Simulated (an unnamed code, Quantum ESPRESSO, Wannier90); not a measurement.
# straight chain of alternating Pt and H, spacing 1.45 Å: Wannier functions and conductance, part 3 of 6

How many channels does the wire offer, and does a small Wannier basis get them right? The wire: straight chain of alternating Pt and H, spacing 1.45 Å.

Quantum ESPRESSO 7.5 and Wannier90 3.1.0; plane-wave DFT, PBE, GBRV ultrasoft pseudopotentials; cross-check by the unnamed code with PAW datasets.

So far. Step 2 (Self-consistent run): The run needed 13 iterations to bring the estimated error under 1e-07 Ry. Step 6 (Localisation, bands and conductance, with dis_win_max − …): The outer window must hold at least num_wann states at every k: widen it, with enough bands computed to fill it.

### Step 7. Neighbour list from wannier90 -pp

Level of this step: maximally localised Wannier functions and ballistic conductance; plane-wave DFT, PBE, GBRV ultrasoft pseudopotentials (Wannier90).

The cure tried: a wider outer window, at both ends where needed.

The .win file sets projections and windows: states in the frozen window are kept exactly, the outer window gives room to disentangle.

File wan.win:

```
num_wann = 10
num_bands = 38
num_iter = 200
num_print_cycles = 20
conv_tol = 1e-8
conv_window = 5
guiding_centres = true
dis_num_iter = 1500
dis_conv_tol = 1e-8
dis_win_min = -15.1416
dis_win_max = 15.8584
dis_froz_max = -2.6416
search_shells = 120
fermi_energy = -4.1416

transport = true
transport_mode = bulk
one_dim_axis = z
dist_cutoff = 17.33
dist_cutoff_mode = one_dim
tran_win_min = -4.0
tran_win_max = 2.0
tran_energy_step = 0.02

bands_plot = true
bands_num_points = 96
begin kpoint_path
G 0.0 0.0 0.0 Z 0.0 0.0 0.5
end kpoint_path

begin projections
Pt:s;p;d
H:s
end projections

begin unit_cell_cart
ang
  8.0000000000 0.0000000000 0.0000000000
  0.0000000000 8.0000000000 0.0000000000
  0.0000000000 0.0000000000 2.9056000000
end unit_cell_cart

begin atoms_frac
  Pt 0.0000000000 0.0000000000 0.0000000000
  H  0.0000000000 0.0000000000 0.5000000000
end atoms_frac

mp_grid = 1 1 12
begin kpoints
  0.0 0.0 0.0000000000
  0.0 0.0 0.0833333333
  0.0 0.0 0.1666666667
  0.0 0.0 0.2500000000
  0.0 0.0 0.3333333333
  0.0 0.0 0.4166666667
  0.0 0.0 0.5000000000
  0.0 0.0 0.5833333333
  0.0 0.0 0.6666666667
  0.0 0.0 0.7500000000
  0.0 0.0 0.8333333333
  0.0 0.0 0.9166666667
end kpoints
```

Run with:

```bash
$ OMP_NUM_THREADS=1 wannier90.x -pp wan > wan.pp.log
```

The program printed:

```text
[banner, memory and clock lines left out]
+---------------------------------------------------+
             |                                                   |
             |                   WANNIER90                       |
             |                                                   |
             +---------------------------------------------------+
             |                                                   |
             |        Welcome to the Maximally-Localized         |
             |        Generalized Wannier Functions code         |
             |                             |
             |                                                   |
             |                                                   |
             |  Wannier90 Developer Group:                       |
             |    Giovanni Pizzi    (EPFL)                       |
             |    Valerio Vitale    (Cambridge)                  |
             |    David Vanderbilt  (Rutgers University)         |
             |    Nicola Marzari    (EPFL)                       |
             |    Ivo Souza         (Universidad del Pais Vasco) |
             |    Arash A. Mostofi  (Imperial College London)    |
             |    Jonathan R. Yates (University of Oxford)       |
             |                                                   |
             |  For the full list of Wannier90 3.x authors,      |
             |  please check the code documentation and the      |
             |  README on the GitHub page of the code            |
             |                                                   |
             |                                                   |
             |                                                   |
             |  [ref] "Wannier90 as a community code:            |
             |        new features and applications",            |
             |        165902 (2020).                             |
             |            |
             |                                                   |
             |  in any publications arising from the use of      |
             |                                                   |
             |  [ref] "Maximally Localized Generalised Wannier   |
             |         Functions for Composite Energy Bands"     |
             |         N. Marzari and D. Vanderbilt              |
             |         Phys. Rev. B 56 12847 (1997)              |
             |                                                   |
             |  [ref] "Maximally Localized Wannier Functions     |
             |         for Entangled Energy Bands"               |
             |         I. Souza, N. Marzari and D. Vanderbilt    |
             |         Phys. Rev. B 65 035109 (2001)             |
             |                                                   |
             |                                                   |
             | Copyright (c) 1996-2020                           |
             |        The Wannier90 Developer Group and          |
             |        individual contributors                    |
             |                                                   |
             |      Release: 3.1.0        5th March    2020      |
             |                                                   |
             | This program is free software; you can            |
             | redistribute it and/or modify it under the terms  |
             | of the GNU General Public License as published by |
             | the Free Software Foundation; either version 2 of |
             | the License, or (at your option) any later version|
             |                                                   |
             | This program is distributed in the hope that it   |
             | will be useful, but WITHOUT ANY WARRANTY; without |
             | even the implied warranty of MERCHANTABILITY or   |
             | FITNESS FOR A PARTICULAR PURPOSE. See the GNU     |
             | General Public License for more details.          |
             |                                                   |
             | You should have received a copy of the GNU General|
             | Public License along with this program; if not,   |
             | write to the Free Software Foundation, Inc.,      |
             | 675 Mass Ave, Cambridge, MA 02139, USA.           |
             |                                                   |
             +---------------------------------------------------+
             +---------------------------------------------------+

 ******************************************************************************
 * -> Using CODATA 2006 constant values                                       *
 *    (                      *
 * -> Using Bohr value from CODATA                                            *
 ******************************************************************************

 Running in serial (with parallel executable)

                                    ------
                                    SYSTEM
                                    ------

                              Lattice Vectors (Ang)
                    a_1     8.000000   0.000000   0.000000
                    a_2     0.000000   8.000000   0.000000
                    a_3     0.000000   0.000000   2.905600

                   Unit Cell Volume:     185.95840  (Ang^3)

                        Reciprocal-Space Vectors (Ang^-1)
                    b_1     0.785398   0.000000   0.000000
                    b_2     0.000000   0.785398   0.000000
                    b_3     0.000000   0.000000   2.162440

 *----------------------------------------------------------------------------*
 |   Site       Fractional Coordinate          Cartesian Coordinate (Ang)     |
 +----------------------------------------------------------------------------+
 | Pt   1   0.00000   0.00000   0.00000   |    0.00000   0.00000   0.00000    |
 | H    1   0.00000   0.00000   0.50000   |    0.00000   0.00000   1.45280    |
 *----------------------------------------------------------------------------*
                                ------------
                                K-POINT GRID
                                ------------

             Grid size =  1 x  1 x 12      Total points =   12

 *---------------------------------- MAIN ------------------------------------*
 |  Number of Wannier Functions               :                10             |
 |  Number of Objective Wannier Functions     :                10             |
 |  Number of input Bloch states              :                38             |
[...]
|  Write on-site energies <0n|H|0n> to file  :                 F             |
 |  Use guiding centre to control phases      :                 T             |
 |  Use phases for initial projections        :                 F             |
 |  Iterations before starting guiding centres:                 0             |
 |  Iterations between using guiding centres  :                 1             |
 *----------------------------------------------------------------------------*
 *------------------------------- DISENTANGLE --------------------------------*
 |  Using band disentanglement                :                 T             |
 |  Total number of iterations                :              1500             |
 |  Mixing ratio                              :             0.500             |
 |  Convergence tolerence                     :         1.000E-08             |
 |  Convergence window                        :                 3             |
 *----------------------------------------------------------------------------*
 *-------------------------------- PLOTTING ----------------------------------*
 |  Plotting interpolated bandstructure       :                 T             |
 |   Number of K-path sections                :                 1             |
 |   Divisions along first K-path section     :                96             |
 |   Output format                            :           gnuplot             |
 |   Output mode                              :               s-k             |
 *----------------------------------------------------------------------------*
 |   K-space path sections:                                                   |
 |    From: G       0.000  0.000  0.000     To: Z       0.000  0.000  0.500   |
 *----------------------------------------------------------------------------*
 *------------------------------- TRANSPORT ----------------------------------*
 |  Transport mode                            :              bulk             |
 |   Hamiltonian from external files          :                 F             |
 |   System extended in                       :                 z             |
 |   Centre of the unit cell to which WF are translated (fract. coords):      |
 |                                       0.000000,    0.000000,    0.000000   |
 |  Fermi energy (eV)                         :            -4.142             |
 *----------------------------------------------------------------------------*

 *---------------------------------- K-MESH ----------------------------------*
 +----------------------------------------------------------------------------+
 |                    Distance to Nearest-Neighbour Shells                    |
 |                    ------------------------------------                    |
 |          Shell             Distance (Ang^-1)          Multiplicity         |
 |          -----             -----------------          ------------         |
 |             1                   0.180203                      2            |
 |             2                   0.360407                      2            |
 |             3                   0.540610                      2            |
 |             4                   0.720813                      2            |
 |             5                   0.785398                      4            |
 |             6                   0.805806                      8            |
 |             7                   0.864143                      8            |
 |             8                   0.901017                      2            |
 |             9                   0.953472                      8            |
 |            10                   1.066031                      8            |
 |            11                   1.081220                      2            |
 |            12                   1.110721                      4            |
 |            13                   1.125244                      8            |
 |            14                   1.167730                      8            |
 |            15                   1.195275                      8            |
 |            16                   1.235297                      8            |
[...]
|           113                   2.966307                      8            |
 |           114                   2.971680                     16            |
 |           115                   2.971894                      8            |
 |           116                   2.977258                      8            |
 |           117                   2.988310                      8            |
 |           118                   3.031186                     16            |
 |           119                   3.063456                      2            |
 |           120                   3.068522                     16            |
 +----------------------------------------------------------------------------+
 | The b-vectors are chosen automatically                                     |
 | The following shells are used:   1,  5                                     |
 +----------------------------------------------------------------------------+
 |                        Shell   # Nearest-Neighbours                        |
 |                        -----   --------------------                        |
 |                          1               2                                 |
 |                          5               4                                 |
 +----------------------------------------------------------------------------+
 | Completeness relation is fully satisfied [Eq. (B1), PRB 56, 12847 (1997)]  |
 +----------------------------------------------------------------------------+
 |                  b_k Vectors (Ang^-1) and Weights (Ang^2)                  |
 |                  ----------------------------------------                  |
 |            No.         b_k(x)      b_k(y)      b_k(z)        w_b           |
 |            ---        --------------------------------     --------        |
 |             1         0.000000    0.000000    0.180203    15.397294        |
 |             2         0.000000    0.000000   -0.180203    15.397294        |
 |             3         0.785398    0.000000    0.000000     0.810569        |
 |             4         0.000000    0.785398    0.000000     0.810569        |
 |             5         0.000000   -0.785398    0.000000     0.810569        |
 |             6        -0.785398    0.000000    0.000000     0.810569        |
 +----------------------------------------------------------------------------+
 |                           b_k Directions (Ang^-1)                          |
 |                           -----------------------                          |
 |            No.           x           y           z                         |
 |            ---        --------------------------------                     |
 |             1         0.000000    0.000000    0.180203                     |
 |             2         0.785398    0.000000    0.000000                     |
 |             3         0.000000    0.785398    0.000000                     |
 +----------------------------------------------------------------------------+

 *============================================================================*

 Starting a new Wannier90 calculation ...

 Exiting... wan.nnkp written.
```

### Step 8. Overlaps and projections

pw2wannier90.x computes the overlaps between neighbouring k-points and the projections.

File wan.p2w.in:

```
&inputpp
  prefix = 'nscf'
  outdir = './out'
  seedname = 'wan'
  write_mmn = .true.
  write_amn = .true.
  write_unk = .false.
/
```

Run with:

```bash
$ OMP_NUM_THREADS=1 mpirun -n 4 pw2wannier90.x -in wan.p2w.in > wan.p2w.out
```

The program printed:

```text
[banner, memory and clock lines left out]
Program PW2WANNIER v.7.5 starts
[citation notice left out]

[...]
Reading nscf_save data

     ./out/nscf.save/

[...]
negative rho (up, down):  1.825E-01 0.000E+00
     Reading collected, re-writing distributed wavefunctions

      Spin CASE ( default = unpolarized )

  Wannier mode is: standalone

  -----------------
  *** Reading nnkp
  -----------------

  Checking info from wannier.nnkp file

  - Real lattice is ok
  - Reciprocal lattice is ok
  - K-points are ok
  - Number of wannier functions is ok ( 10)
  - All guiding functions are given

  Projections:
    0.000000    0.000000    0.000000  0  1  1    1.000000
    0.000000    0.000000    0.000000  1  1  1    1.000000
    0.000000    0.000000    0.000000  1  2  1    1.000000
    0.000000    0.000000    0.000000  1  3  1    1.000000
    0.000000    0.000000    0.000000  2  1  1    1.000000
    0.000000    0.000000    0.000000  2  2  1    1.000000
    0.000000    0.000000    0.000000  2  3  1    1.000000
    0.000000    0.000000    0.000000  2  4  1    1.000000
    0.000000    0.000000    0.000000  2  5  1    1.000000
    0.000000    0.000000    0.181600  0  1  1    1.000000

  Reading data about k-point neighbours

  All neighbours are found

  Opening pp-files

  *** Compute  A projections

  Number of local k points =       12
       1       2       3       4       5       6       7       8       9      10
      11      12
  AMN calculated

  ---------------
  *** Compute  M
  ---------------

  Number of local k points =       12
       1       2       3       4       5       6       7       8       9      10
      11      12
  MMN calculated

  *** Orbital terms are not computed

  *** SHC terms are not computed

  ----------------
  *** Write bands
  ----------------

  *** Plot info is not printed

  *** Parity info is not printed

  ------------
  *** Stop pp
  ------------

     Internal routines:
```

Hardware: 4 MPI ranks.

(Continued in part 4 of 6.)

[Logs are printed without paths, hosts, clocks, repeated set-up lines and the standing remarks that a program may print on its own settings, such as how far it seeks lower states.]

[Hosts, paths, dates, database ids (printed as entryN), source tags and the programs' standing remarks are cut or masked in the printed files.]

[Maps of the electrostatic potential energy from the unnamed code leave out the sawtooth potential of an applied field or a dipole correction, so their vacuum need not be flat; planar profiles and work functions include it.]
